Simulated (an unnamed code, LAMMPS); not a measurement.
# Which site? a vacancy of O in glassy 62GeO2-38BaO (mol %) (76 atoms), part 2 of 3

Aim: make a vacancy of O at several sites of glassy 62GeO2-38BaO (mol %) (76 atoms), relax each, and compare their energies.

unnamed code; Kohn-Sham DFT, PBE, PAW (set soft_2), plane waves.

The cell: 18 Ge, 11 Ba and 47 O. The quench rate of 20 K/ps is many orders above laboratory rates. The starting topology of bonds comes from the classical model. Only the Γ point is sampled, in a cell whose shortest periodic width is 11 Å. The levels lack spin–orbit coupling.

So far. Step 2 (Single point at the start): The r.m.s. force at the start is 1.1 eV/Å. Step 3 (Relaxation): The relaxation converged after 23 steps, 8.43 eV below its start, with a largest force component of 0.028 eV/Å.

### Step 5. Vacancy of O, site O30

The site has 2 bonded neighbours (Ge2) at 1.82 Å on average, by cutoffs that count no bonds between two metal atoms or like ions. The change is made in the relaxed cell and the atoms are relaxed again, with spin allowed.

File input.yaml:

```yaml
crystal:
  lattice:
    - [10.82987, 0.0, 0.0]
    - [0.0, 10.82987, 0.0]
    - [0.0, 0.0, 10.82987]
  atoms:
    [... atom lines 1 to 26 left out ...]
    - { symbol: Ba, position: [0.96835, 0.37527, 0.57268] }
    - { symbol: Ba, position: [0.59199, 0.04305, 0.11056] }
    - { symbol: Ba, position: [0.78576, 0.47625, 0.25489] }
    - { symbol: O, position: [0.13795, 0.98776, 0.50342] }
    - { symbol: O, position: [0.44269, 0.24881, 0.15707] }
    - { symbol: O, position: [0.97691, 0.81571, 0.41201] }
    - { symbol: O, position: [0.48249, 0.34355, 0.64863] }
    [... atom lines 34 to 75 left out ...]
magnetization:
  spin_polarized: true
kpoints:
  mp_grid: { grid: [1, 1, 1] }
hamiltonian:
  xc: pbe
scf:
  occupations: { method: fermi_dirac, width: 0.025 }
  lower_state_search: "off"
output:
  forces: true
  eigenvalues: true
relax:
  f_tol: 0.05
  max_steps: 90
```

The run is started by

```sh
$ dft run input.yaml --threads 4 --pin off --max-ram 8192MiB --backend cpu --events-out ev --progress --plain --runs-dir out
```

Numbers of over 12 decimals in the logs are rounded to 6 here.

Log:

```text
[...]
Crystal: 75 atoms, lattice volume = 1270.193 Å³
Basis set: ecut = 420 eV, 24837 PW (Γ), exchange–correlation on 150×150×150 points (8 copies of the dense FFT grid, shifted against one another)
Bands: 395, of which v1, the nominal top of the filled ones, is band 319 counted from 1 (318 counted from 0)
Symmetry: 1 space group operations
[...]
k-points: 1
[...]
Starting moments: Σ|m| = 1.2 μB on 2 of 75 sites
[...]
SCF iter   1: F=—  HF=-168935.166482 eV  |F-HF|=—  |Δ(HF+E_count)|=         —  Δρ=4.31e-2 (↑4.11e-2 ↓4.31e-2)  dr2=3.27e2  dr2_m=1.46e0  M=0.012 μB ∫|m|=0.121 μB  β_m=0.30  ethr=3.10e-3  ⟨swp⟩=10.0  Hψ=4212  notcnv=0  defer=101
[...]
spin=Collinear: Resta preconditioning applied to the charge; magnetization (m = ρ↑ − ρ↓) channel mixes plain (no charge-response kernel on spin).
SCF iter   2: F=—  HF=-168906.738696 eV  |F-HF|=—  |Δ(HF+E_count)|=    2.84e1  Δρ=2.90e-2 (↑2.74e-2 ↓2.90e-2)  dr2=5.18e1  dr2_m=7.22e-1  M=0.000 μB ∫|m|=0.081 μB  β_m=0.30  ethr=3.10e-3  ⟨swp⟩=5.0  Hψ=1836  notcnv=0  defer=130
[...]
SCF iter   6: F=—  HF=-168890.925354 eV  |F-HF|=—  |Δ(HF+E_count)|=   1.30e-2  Δρ=2.87e-3 (↑2.87e-3 ↓2.70e-3)  dr2=2.19e-1  dr2_m=4.34e-2  M=0.000 μB ∫|m|=0.027 μB  β_m=0.30  ethr=8.66e-5  ⟨swp⟩=4.0  Hψ=1184  notcnv=0  defer=144
[...]
spin-set hold released at iteration 6 (site moments contracting): the magnetisation degrees of freedom join the quasi-Newton model from the next iteration; the mixer history was flushed
SCF iter   7: F=—  HF=-168890.943769 eV  |F-HF|=—  |Δ(HF+E_count)|=   1.84e-2  Δρ=2.06e-3 (↑2.06e-3 ↓1.95e-3)  dr2=1.26e-1  dr2_m=2.15e-2  M=0.000 μB ∫|m|=0.021 μB  β_m=0.65  ethr=3.43e-5  ⟨swp⟩=3.0  Hψ=654  notcnv=0  defer=144
[...]
SCF iter  12: F=-168891.010614 eV  HF=-168891.010604 eV  |F-HF|=1.06e-5  |Δ(HF+E_count)|=   4.92e-5  Δρ=1.63e-5 (↑1.60e-5 ↓1.63e-5)  dr2=1.80e-5  dr2_m=5.33e-8  M=0.000 μB ∫|m|=0.000 μB  ethr=9.80e-9  ⟨swp⟩=18.0  Hψ=5156  notcnv=0
WARN: the starting moments were not kept: the SCF closed with an absolute magnetisation of 2.2e-4 μB, where they sum to 1.2 μB in size (2 sites). That is at most 0.1 of that sum. Measured as dr2_m measures the in/out step, that magnetisation stands 3.6e-9 eV from none, [...]
SCF 1 converged in 12 iterations: F = -168891.010614 eV  dr2 = 1.80e-5
[...]
relax step   1: F+E_penalty+E_count = -168891.01061418 eV  Δ(F+E_penalty+E_count) = +0.000e0 eV  max|allowed force component| = 2.176e0 eV/Å  Δτ_max = 0.0000 Å  (12 SCF iters, dr2 threshold 6.25e-5 eV, accepted)
[... from here on, the SCF cycles and remarks between the steps are left out ...]
relax step   2: F+E_penalty+E_count = -168891.37109311 eV  Δ(F+E_penalty+E_count) = -3.605e-1 eV  max|allowed force component| = 1.213e0 eV/Å  Δτ_max = 0.1947 Å  (7 SCF iters, dr2 threshold 1.00e-4 eV, accepted)
relax step   3: F+E_penalty+E_count = -168891.56008156 eV  Δ(F+E_penalty+E_count) = -1.890e-1 eV  max|allowed force component| = 7.535e-1 eV/Å  Δτ_max = 0.1720 Å  (7 SCF iters, dr2 threshold 9.20e-5 eV, accepted)
relax step   4: F+E_penalty+E_count = -168891.68490423 eV  Δ(F+E_penalty+E_count) = -1.248e-1 eV  max|allowed force component| = 7.578e-1 eV/Å  Δτ_max = 0.1262 Å  (6 SCF iters, dr2 threshold 1.00e-4 eV, accepted)
relax step   5: F+E_penalty+E_count = -168891.85450220 eV  Δ(F+E_penalty+E_count) = -1.696e-1 eV  max|allowed force component| = 5.343e-1 eV/Å  Δτ_max = 0.1953 Å  (7 SCF iters, dr2 threshold 1.00e-4 eV, accepted)
relax step   6: F+E_penalty+E_count = -168891.95642303 eV  Δ(F+E_penalty+E_count) = -1.019e-1 eV  max|allowed force component| = 5.968e-1 eV/Å  Δτ_max = 0.1810 Å  (7 SCF iters, dr2 threshold 1.00e-4 eV, accepted)
relax step   7: F+E_penalty+E_count = -168892.03531322 eV  Δ(F+E_penalty+E_count) = -7.889e-2 eV  max|allowed force component| = 3.282e-1 eV/Å  Δτ_max = 0.0965 Å  (6 SCF iters, dr2 threshold 1.00e-4 eV, accepted)
relax step   8: F+E_penalty+E_count = -168892.07816295 eV  Δ(F+E_penalty+E_count) = -4.285e-2 eV  max|allowed force component| = 2.453e-1 eV/Å  Δτ_max = 0.0689 Å  (7 SCF iters, dr2 threshold 3.26e-5 eV, accepted)
relax step   9: F+E_penalty+E_count = -168892.09734067 eV  Δ(F+E_penalty+E_count) = -1.918e-2 eV  max|allowed force component| = 1.900e-1 eV/Å  Δτ_max = 0.2000 Å  (7 SCF iters, dr2 threshold 1.82e-5 eV, accepted)
relax step  10: F+E_penalty+E_count = -168892.12381116 eV  Δ(F+E_penalty+E_count) = -2.647e-2 eV  max|allowed force component| = 9.820e-2 eV/Å  Δτ_max = 0.0515 Å  (7 SCF iters, dr2 threshold 2.02e-5 eV, accepted)
relax step  11: F+E_penalty+E_count = -168892.12036582 eV  Δ(F+E_penalty+E_count) = +3.445e-3 eV  max|allowed force component| = 2.172e-1 eV/Å  Δτ_max = 0.2000 Å  (9 SCF iters, dr2 threshold 2.58e-6 eV, rejected (line search))
relax step  12: F+E_penalty+E_count = -168892.14765589 eV  Δ(F+E_penalty+E_count) = -2.384e-2 eV  max|allowed force component| = 8.156e-2 eV/Å  Δτ_max = 0.0967 Å  (10 SCF iters, accepted)
relax step  13: F+E_penalty+E_count = -168892.16512484 eV  Δ(F+E_penalty+E_count) = -1.747e-2 eV  max|allowed force component| = 1.025e-1 eV/Å  Δτ_max = 0.0994 Å  (9 SCF iters, accepted)
relax step  14: F+E_penalty+E_count = -168892.19131110 eV  Δ(F+E_penalty+E_count) = -2.619e-2 eV  max|allowed force component| = 1.555e-1 eV/Å  Δτ_max = 0.1447 Å  (7 SCF iters, dr2 threshold 7.25e-6 eV, accepted)
relax step  15: F+E_penalty+E_count = -168892.21531052 eV  Δ(F+E_penalty+E_count) = -2.400e-2 eV  max|allowed force component| = 2.802e-1 eV/Å  Δτ_max = 0.1977 Å  (7 SCF iters, dr2 threshold 2.42e-5 eV, accepted)
relax step  16: F+E_penalty+E_count = -168892.10517745 eV  Δ(F+E_penalty+E_count) = +1.101e-1 eV  max|allowed force component| = 7.647e-1 eV/Å  Δτ_max = 0.2000 Å  (7 SCF iters, dr2 threshold 7.85e-5 eV, rejected (line search))
relax step  17: F+E_penalty+E_count = -168892.24545941 eV  Δ(F+E_penalty+E_count) = -3.015e-2 eV  max|allowed force component| = 1.343e-1 eV/Å  Δτ_max = 0.0852 Å  (10 SCF iters, accepted)
relax step  18: F+E_penalty+E_count = -168892.23708593 eV  Δ(F+E_penalty+E_count) = +8.373e-3 eV  max|allowed force component| = 1.429e-1 eV/Å  Δτ_max = 0.1000 Å  (8 SCF iters, dr2 threshold 4.14e-6 eV, rejected (line search))
relax step  19: F+E_penalty+E_count = -168892.25337319 eV  Δ(F+E_penalty+E_count) = -7.914e-3 eV  max|allowed force component| = 5.519e-2 eV/Å  Δτ_max = 0.0478 Å  (9 SCF iters, accepted)
relax step  20: F+E_penalty+E_count = -168892.25474342 eV  Δ(F+E_penalty+E_count) = -1.370e-3 eV  max|allowed force component| = 5.639e-2 eV/Å  Δτ_max = 0.0301 Å  (9 SCF iters, accepted)
relax step  21: F+E_penalty+E_count = -168892.24473916 eV  Δ(F+E_penalty+E_count) = +1.000e-2 eV  max|allowed force component| = 1.274e-1 eV/Å  Δτ_max = 0.0750 Å  (9 SCF iters, rejected (line search))
relax step  22: F+E_penalty+E_count = -168892.25851492 eV  Δ(F+E_penalty+E_count) = -3.772e-3 eV  max|allowed force component| = 1.466e-2 eV/Å  Δτ_max = 0.0233 Å  (9 SCF iters, accepted)
SCF converged after 9 iterations
Magnetization: 0.0000 μB (319.0000 up, 319.0000 down)
Absolute magnetization: 0.0000 μB (∫|ρ↑−ρ↓|, with the PAW one-centre terms)
[...]
Per-site moments (μB) at R_I (Å): [(-2.0579557953288512e-10, 0.728754), (-1.9119577512014225e-9, 0.716023), (-1.1084562940561851e-9, 0.707760), (-3.82606168409816e-9, 0.740798), (-4.583922797046292e-10, [...]
Free energy (F): -168892.258515 eV
[...]
Internal energy: -168892.258515 eV  (E = F + TS)
E sigma→0 (E₀):  -168892.258515 eV
Fermi energy:    7.034799 eV
[...]
--- Forces (eV/Å), atoms counted from 1 ---
  atom   1  Ge     0.00278267     0.01459399     0.00272939
  atom   2  Ge     0.00236756    -0.00048427    -0.00387544
  atom   3  Ge    -0.00239417    -0.00340848     0.00123364
  atom   4  Ge     0.00132782     0.00090078    -0.00911113
  atom   5  Ge    -0.00229749     0.00255221    -0.00477915
  atom   6  Ge     0.01383831    -0.01267650    -0.00982668
  atom   7  Ge    -0.00018539    -0.00546927     0.00601184
  atom   8  Ge     0.00615356    -0.00060299    -0.00505902
  atom   9  Ge    -0.00242717     0.00572857    -0.00436918
  atom  10  Ge     0.00550677     0.00905902     0.00414898
  atom  11  Ge    -0.01157787    -0.01465643     0.00655277
  atom  12  Ge    -0.00298553    -0.01274023    -0.00859292
  atom  13  Ge    -0.00172286     0.00136094    -0.00364685
  atom  14  Ge     0.00197077     0.00527822    -0.00232478
[...]
atom  74  O     -0.00249261    -0.00172705     0.00029973
  atom  75  O      0.00410869     0.00352680     0.00232714
  max |Σ_I F_I| component: 4.85e-5 eV/Å
--- Band table (eV) ---
[...]
--- Relaxed structure (22 steps of the walk, 18 accepted, 0 SCFs on fresh bases) ---
  F+E_penalty+E_count = -168892.25851492 eV   max|allowed force component| = 1.466e-2 eV/Å
  atoms:
    - { symbol: Ge, position: [0.848054, 0.779025, 0.742779] }
    - { symbol: Ge, position: [0.491495, 0.321215, 0.275687] }
    - { symbol: Ge, position: [0.347056, 0.851450, 0.252809] }
    - { symbol: Ge, position: [0.725563, 0.135360, 0.397840] }
[...]
- { symbol: O, position: [0.718113, 0.459449, 0.511755] }
```

Run time: 12 min. Hardware: 4 threads of Arm Neoverse V2, shared host; peak memory 2.8 GiB; 45 min of CPU time.

The program notes that starting moments were not kept.

The relaxation converged after 22 steps, 1.25 eV below its start, with a largest force component of 0.015 eV/Å.

The surroundings of the place of the removed atom, after relaxation: 10 atoms, nearest first, with positions taken from that point. Atoms keep their numbers of the cell before the removal, where the removed atom was number 30.

```tsv
atom	x	y	z	distance (Å)	bonds
Ge6	0.62	-1.41	0.26	1.57	3
O59	-0.44	1.62	-0.63	1.79	3
Ge5	-0.63	1.91	1.14	2.31	4
O61	-1.50	0.65	2.03	2.61	2
Ge2	0.87	1.70	-1.93	2.72	4
O51	2.24	-1.67	-0.81	2.90	3
O52	2.79	0.23	1.10	3.01	3
O38	-0.18	-2.99	-0.53	3.04	3
O41	2.50	1.19	-1.37	3.09	3
O34	0.88	2.23	2.03	3.14	3
```

The column of bonds counts only the pairs O-Ge within 2.27 Å, O-Ba within 3.29 Å; other neighbours, such as metal atoms beside each other in a compound, aren't counted, and periodic images can show an atom twice.

The largest move is 0.87 Å, by O59.

### Step 6. Vacancy of O, site O71

The site has 6 bonded neighbours (Ba5Ge) at 2.83 Å on average. 

Input and log are left out; they have the form of those shown for this kind of step.

It took 6 min on 4 threads of Arm Neoverse V2, shared host; peak memory 2.8 GiB; 24 min of CPU time.

The relaxation converged after 11 steps, 0.529 eV below its start, with a largest force component of 0.048 eV/Å.

The surroundings of the place of the removed atom, after relaxation: 13 atoms, nearest first, with positions taken from that point. Atoms keep their numbers of the cell before the removal, where the removed atom was number 71.

```tsv
atom	x	y	z	distance (Å)	bonds
Ge11	1.17	-0.60	0.70	1.49	3
O46	1.93	-1.98	-0.15	2.77	4
O72	2.50	0.63	1.09	2.80	4
O63	0.58	-1.75	2.25	2.91	4
O62	-0.29	0.72	-2.86	2.97	4
Ba23	-2.66	0.54	-1.36	3.04	6
Ba21	1.57	1.96	-1.73	3.05	6
O40	-1.59	-2.14	-1.84	3.24	4
Ba29	0.52	2.15	2.37	3.24	7
Ba28	-1.73	-2.63	0.91	3.28	6
Ba19	1.11	-1.78	-2.58	3.32	7
O41	-1.01	0.10	3.27	3.42	3
O32	-3.18	-0.27	1.35	3.46	4
```

The column of bonds counts only the pairs O-Ge within 2.27 Å, O-Ba within 3.29 Å; other neighbours, such as metal atoms beside each other in a compound, aren't counted, and periodic images can show an atom twice.

The largest move is 0.45 Å, by Ba21.

### Step 7. Vacancy of O, site O34

The site has 3 bonded neighbours (BaGe2) at 2.16 Å on average. 

input.yaml, the sections that differ from step 5:

```yaml
crystal:
  lattice:
    - [10.82987, 0.0, 0.0]
    - [0.0, 10.82987, 0.0]
    - [0.0, 0.0, 10.82987]
  atoms:
    [... atom lines 1 to 30 left out ...]
    - { symbol: O, position: [0.13795, 0.98776, 0.50342] }
    - { symbol: O, position: [0.44269, 0.24881, 0.15707] }
    - { symbol: O, position: [0.97691, 0.81571, 0.41201] }
    - { symbol: O, position: [0.19921, 0.69918, 0.52154] }
    - { symbol: O, position: [0.87321, 0.68232, 0.61984] }
    - { symbol: O, position: [0.45134, 0.72385, 0.22882] }
    - { symbol: O, position: [0.40815, 0.89211, 0.40753] }
    [... atom lines 38 to 75 left out ...]
# magnetization, kpoints, hamiltonian, scf, output, relax: as in step 5
```

Log:

```text
[...]
Crystal: 75 atoms, lattice volume = 1270.193 Å³
Basis set: ecut = 420 eV, 24837 PW (Γ), exchange–correlation on 150×150×150 points (8 copies of the dense FFT grid, shifted against one another)
Bands: 395, of which v1, the nominal top of the filled ones, is band 319 counted from 1 (318 counted from 0)
Symmetry: 1 space group operations
[...]
k-points: 1
[...]
Starting moments: Σ|m| = 1.8 μB on 3 of 75 sites
[...]
SCF iter   1: F=—  HF=-168933.506417 eV  |F-HF|=—  |Δ(HF+E_count)|=         —  Δρ=4.51e-2 (↑4.23e-2 ↓4.51e-2)  dr2=3.39e2  dr2_m=1.69e0  M=0.065 μB ∫|m|=0.286 μB  β_m=0.30  ethr=3.10e-3  ⟨swp⟩=10.0  Hψ=4235  notcnv=0  defer=105
[...]
spin=Collinear: Kerker preconditioning applied to the charge; magnetization (m = ρ↑ − ρ↓) channel mixes plain (no charge-response kernel on spin).
SCF iter   2: F=—  HF=-168920.641321 eV  |F-HF|=—  |Δ(HF+E_count)|=    1.29e1  Δρ=2.97e-2 (↑2.79e-2 ↓2.97e-2)  dr2=1.00e2  dr2_m=8.43e-1  M=0.000 μB ∫|m|=0.206 μB  β_m=0.30  ethr=3.10e-3  ⟨swp⟩=3.0  Hψ=1334  notcnv=0  defer=132
[...]
SCF iter   4: F=—  HF=-168894.736316 eV  |F-HF|=—  |Δ(HF+E_count)|=    1.01e1  Δρ=1.24e-2 (↑1.24e-2 ↓1.22e-2)  dr2=1.77e1  dr2_m=2.16e-1  M=0.000 μB ∫|m|=0.123 μB  β_m=0.30  ethr=3.10e-3  ⟨swp⟩=6.0  Hψ=2228  notcnv=0  defer=140
[...]
SCF iter   8: F=—  HF=-168890.361377 eV  |F-HF|=—  |Δ(HF+E_count)|=   9.94e-3  Δρ=1.52e-3 (↑1.50e-3 ↓1.52e-3)  dr2=8.91e-2  dr2_m=1.51e-2  M=0.000 μB ∫|m|=0.048 μB  β_m=0.30  ethr=4.03e-5  ⟨swp⟩=7.0  Hψ=1178  notcnv=0  defer=144
[...]
SCF iter  10: F=—  HF=-168890.372819 eV  |F-HF|=—  |Δ(HF+E_count)|=   1.10e-2  Δρ=5.49e-4 (↑5.23e-4 ↓5.49e-4)  dr2=1.58e-2  dr2_m=1.76e-4  M=0.000 μB ∫|m|=0.012 μB  β_m=0.58  ethr=7.46e-6  ⟨swp⟩=6.0  Hψ=1218  notcnv=0  defer=144
[...]
SCF iter  13: F=-168890.373279 eV  HF=-168890.373268 eV  |F-HF|=1.06e-5  |Δ(HF+E_count)|=   7.55e-5  Δρ=2.28e-5 (↑2.12e-5 ↓2.28e-5)  dr2=2.99e-5  dr2_m=8.28e-7  M=0.000 μB ∫|m|=0.001 μB  β_m=0.71  ethr=9.80e-9  ⟨swp⟩=17.5  Hψ=5616  notcnv=0
SCF iter  14: F=-168890.373286 eV  HF=-168890.373288 eV  |F-HF|=2.85e-6  |Δ(HF+E_count)|=   2.05e-5  Δρ=1.61e-5 (↑1.61e-5 ↓1.58e-5)  dr2=1.33e-5  dr2_m=1.27e-7  M=0.000 μB ∫|m|=0.001 μB  ethr=4.69e-9  ⟨swp⟩=3.0  Hψ=2422  notcnv=0
[...]
SCF 1 converged in 14 iterations: F = -168890.373286 eV  dr2 = 1.33e-5
[...]
relax step   1: F+E_penalty+E_count = -168890.37328555 eV  Δ(F+E_penalty+E_count) = +0.000e0 eV  max|allowed force component| = 1.681e0 eV/Å  Δτ_max = 0.0000 Å  (14 SCF iters, dr2 threshold 6.25e-5 eV, accepted)
[... from here on, the SCF cycles and remarks between the steps are left out ...]
relax step   2: F+E_penalty+E_count = -168890.65829051 eV  Δ(F+E_penalty+E_count) = -2.850e-1 eV  max|allowed force component| = 8.214e-1 eV/Å  Δτ_max = 0.1946 Å  (7 SCF iters, dr2 threshold 1.00e-4 eV, accepted)
relax step   3: F+E_penalty+E_count = -168890.79430764 eV  Δ(F+E_penalty+E_count) = -1.360e-1 eV  max|allowed force component| = 7.587e-1 eV/Å  Δτ_max = 0.1939 Å  (8 SCF iters, dr2 threshold 4.22e-5 eV, accepted)
relax step   4: F+E_penalty+E_count = -168890.85952718 eV  Δ(F+E_penalty+E_count) = -6.522e-2 eV  max|allowed force component| = 5.417e-1 eV/Å  Δτ_max = 0.0656 Å  (7 SCF iters, dr2 threshold 1.00e-4 eV, accepted)
relax step   5: F+E_penalty+E_count = -168890.70283846 eV  Δ(F+E_penalty+E_count) = +1.567e-1 eV  max|allowed force component| = 5.858e-1 eV/Å  Δτ_max = 0.2000 Å  (8 SCF iters, dr2 threshold 1.00e-4 eV, rejected (line search))
relax step   6: F+E_penalty+E_count = -168890.91639507 eV  Δ(F+E_penalty+E_count) = -5.687e-2 eV  max|allowed force component| = 6.917e-2 eV/Å  Δτ_max = 0.0957 Å  (11 SCF iters, accepted)
relax step   7: F+E_penalty+E_count = -168890.92341586 eV  Δ(F+E_penalty+E_count) = -7.021e-3 eV  max|allowed force component| = 8.921e-2 eV/Å  Δτ_max = 0.0391 Å  (9 SCF iters, accepted)
relax step   8: F+E_penalty+E_count = -168890.93317878 eV  Δ(F+E_penalty+E_count) = -9.763e-3 eV  max|allowed force component| = 1.520e-1 eV/Å  Δτ_max = 0.1500 Å  (10 SCF iters, accepted)
relax step   9: F+E_penalty+E_count = -168890.94277803 eV  Δ(F+E_penalty+E_count) = -9.599e-3 eV  max|allowed force component| = 8.599e-2 eV/Å  Δτ_max = 0.0269 Å  (6 SCF iters, dr2 threshold 2.31e-5 eV, accepted)
relax step  10: F+E_penalty+E_count = -168890.92574722 eV  Δ(F+E_penalty+E_count) = +1.703e-2 eV  max|allowed force component| = 3.563e-1 eV/Å  Δτ_max = 0.2000 Å  (11 SCF iters, rejected (line search))
relax step  11: F+E_penalty+E_count = -168890.95831850 eV  Δ(F+E_penalty+E_count) = -1.554e-2 eV  max|allowed force component| = 5.020e-2 eV/Å  Δτ_max = 0.0975 Å  (10 SCF iters, accepted)
relax step  12: F+E_penalty+E_count = -168890.96986254 eV  Δ(F+E_penalty+E_count) = -1.154e-2 eV  max|allowed force component| = 5.538e-2 eV/Å  Δτ_max = 0.1000 Å  (9 SCF iters, accepted)
relax step  13: F+E_penalty+E_count = -168890.97932494 eV  Δ(F+E_penalty+E_count) = -9.462e-3 eV  max|allowed force component| = 1.023e-1 eV/Å  Δτ_max = 0.1461 Å  (12 SCF iters, accepted)
relax step  14: F+E_penalty+E_count = -168890.98483119 eV  Δ(F+E_penalty+E_count) = -5.506e-3 eV  max|allowed force component| = 1.127e-1 eV/Å  Δτ_max = 0.0528 Å  (6 SCF iters, dr2 threshold 1.05e-5 eV, accepted)
relax step  15: F+E_penalty+E_count = -168890.99280361 eV  Δ(F+E_penalty+E_count) = -7.972e-3 eV  max|allowed force component| = 6.530e-2 eV/Å  Δτ_max = 0.0350 Å  (6 SCF iters, dr2 threshold 1.27e-5 eV, accepted)
relax step  16: F+E_penalty+E_count = -168891.00439377 eV  Δ(F+E_penalty+E_count) = -1.159e-2 eV  max|allowed force component| = 1.642e-1 eV/Å  Δτ_max = 0.2000 Å  (10 SCF iters, accepted)
relax step  17: F+E_penalty+E_count = -168891.01580415 eV  Δ(F+E_penalty+E_count) = -1.141e-2 eV  max|allowed force component| = 7.422e-2 eV/Å  Δτ_max = 0.0420 Å  (6 SCF iters, dr2 threshold 9.05e-6 eV, accepted)
relax step  18: F+E_penalty+E_count = -168890.98139543 eV  Δ(F+E_penalty+E_count) = +3.441e-2 eV  max|allowed force component| = 2.663e-1 eV/Å  Δτ_max = 0.2000 Å  (11 SCF iters, rejected (line search))
relax step  19: F+E_penalty+E_count = -168891.02656872 eV  Δ(F+E_penalty+E_count) = -1.076e-2 eV  max|allowed force component| = 3.444e-2 eV/Å  Δτ_max = 0.0975 Å  (10 SCF iters, accepted)
SCF converged after 10 iterations
Magnetization: 0.0000 μB (319.0000 up, 319.0000 down)
Absolute magnetization: 0.0000 μB (∫|ρ↑−ρ↓|, with the PAW one-centre terms)
[...]
Per-site moments (μB) at R_I (Å): [(2.728108164140319e-10, 0.724868), (-3.548761593934518e-9, 0.721739), (3.4020372338222913e-10, 0.704776), (6.035664602414713e-9, 0.754490), (-3.9254268749488416e-8, 0.778174), [...]
Free energy (F): -168891.026569 eV
[...]
Internal energy: -168891.026569 eV  (E = F + TS)
E sigma→0 (E₀):  -168891.026569 eV
Fermi energy:    6.737266 eV
[...]
Σ components = -168891.026569   (vs F -168891.026569, Δ=0.00e0)
--- Forces (eV/Å), atoms counted from 1 ---
  atom   1  Ge    -0.02083405     0.00387648    -0.00242166
  atom   2  Ge    -0.00256738     0.02389611     0.01486915
  atom   3  Ge     0.00523920    -0.00717804     0.02270215
  atom   4  Ge     0.00571246    -0.01798177    -0.01133169
[...]
atom  75  O     -0.00151066    -0.00674883    -0.00315966
  max |Σ_I F_I| component: 8.60e-5 eV/Å
--- Band table (eV) ---
[...]
--- Relaxed structure (19 steps of the walk, 16 accepted, 0 SCFs on fresh bases) ---
  F+E_penalty+E_count = -168891.02656872 eV   max|allowed force component| = 3.444e-2 eV/Å
  atoms:
    - { symbol: Ge, position: [0.844080, 0.799433, 0.736061] }
    - { symbol: Ge, position: [0.500766, 0.340087, 0.266504] }
    - { symbol: Ge, position: [0.351954, 0.854646, 0.252660] }
    - { symbol: Ge, position: [0.736588, 0.149262, 0.393815] }
[...]
- { symbol: O, position: [0.677854, 0.473092, 0.522219] }
```

Wall time 10 min (4 threads); peak memory 2.8 GiB; 41 min of CPU time.

The relaxation converged after 19 steps, 0.653 eV below its start, with a largest force component of 0.034 eV/Å.

(Part 2 of 3 ends here.)

[Logs are printed without paths, hosts, clocks, repeated set-up lines and the standing remarks that a program may print on its own settings, such as how far it seeks lower states.]

[Hosts, paths, dates, database ids (printed as entryN), source tags and the programs' standing remarks are cut or masked in the printed files.]
